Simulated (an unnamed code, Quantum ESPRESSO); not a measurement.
Computed results, one entry a study.

## Evanescent states of KBr, rock salt type, lattice constant set to 6.796 Å

It takes space group Fm-3m (No. 225, cubic). Conventional cell: a = 6.796 Å, b = 6.796 Å, c = 6.796 Å, α = 90.00°, β = 90.00°, γ = 90.00°. K has 6 Br at 3.40 Å nearest. Nearest to Br lie 6 K at 3.40 Å. Farther neighbours and most contacts between anions are not listed.

```xyz
4
Lattice="4.8055 0.0000 0.0000 0.0000 4.8055 0.0000 0.0000 0.0000 6.7960" Properties=species:S:1:pos:R:3 pbc="T T T"
K     0.0000    0.0000    0.0000
Br    2.4027    2.4027    0.0000
K     2.4027    2.4027    3.3980
Br    0.0000    0.0000    3.3980
```

* method: plane-wave DFT, LDA, PseudoDojo norm-conserving pseudopotentials (and 2 further levels or steps)
* program: Quantum ESPRESSO 7.5 and the unnamed code
* settings of one run: cutoff 66 Ry, fixed occupations, nbnd 20, SCF threshold 1.00e-9 Ry, dojo-sr-lda-0.4.1-standard potentials, 6×6×4 k-mesh, mpi ranks 2, pools 2, omp threads 1
* notes: A semilocal gap is too small, often by a third to a half and by more in narrow-gap crystals, so real barriers decay faster. Spin-orbit coupling is left out; depending on the atoms that carry the levels of interest, it can split and shift them by tens to hundreds of meV.
* gap on the SCF mesh: 3.82 eV
* smallest κ at mid-gap among the four k points, at the zone centre: 0.313 Å⁻¹
* peak of the smallest κ in the stop band at the zone centre: 0.315 Å⁻¹
* peak of the smallest κ in the stop band at (1/2, 0): 0.632 Å⁻¹
* peak of the smallest κ in the stop band at (1/2, 1/2): 0.458 Å⁻¹
* peak of the smallest κ in the stop band at (1/4, 0): 0.415 Å⁻¹
* energy of the peak at the zone centre, over the highest filled level: 1.68 eV
* peak at the zone centre by the unnamed code: 0.315 Å⁻¹

With a gap of 3.82 eV on the mesh, the smallest κ at mid-gap among the four k points, at the zone centre is 0.313 Å⁻¹ (LDA, PseudoDojo norm-conserving). For a barrier with the Fermi level at mid-gap the slowest state found, at the zone centre, loses a factor of ten in probability every 3.7 Å or so.

Wall times in the study that this comes from, which may hold more runs than are used here (LDA, KBr, 4 atoms), on shared hosts:

| program | run | k-mesh | cutoff | hardware | wall time |
| --- | --- | --- | --- | --- | --- |
| unnamed code | SCF and transmission | 6×6×4 | 420 eV | 2 threads of Intel Xeon Platinum 8488C (Sapphire Rapids) | 42 s |

Each time is that of one step. Some steps read the files of earlier runs, which need not all be listed here.

[Logs are printed without paths, hosts, clocks, repeated set-up lines and the standing remarks that a program may print on its own settings, such as how far it seeks lower states.]

[Hosts, paths, dates, database ids (printed as entryN), source tags and the programs' standing remarks are cut or masked in the printed files.]

[Maps of the electrostatic potential energy from the unnamed code leave out the sawtooth potential of an applied field or a dipole correction, so their vacuum need not be flat; planar profiles and work functions include it.]
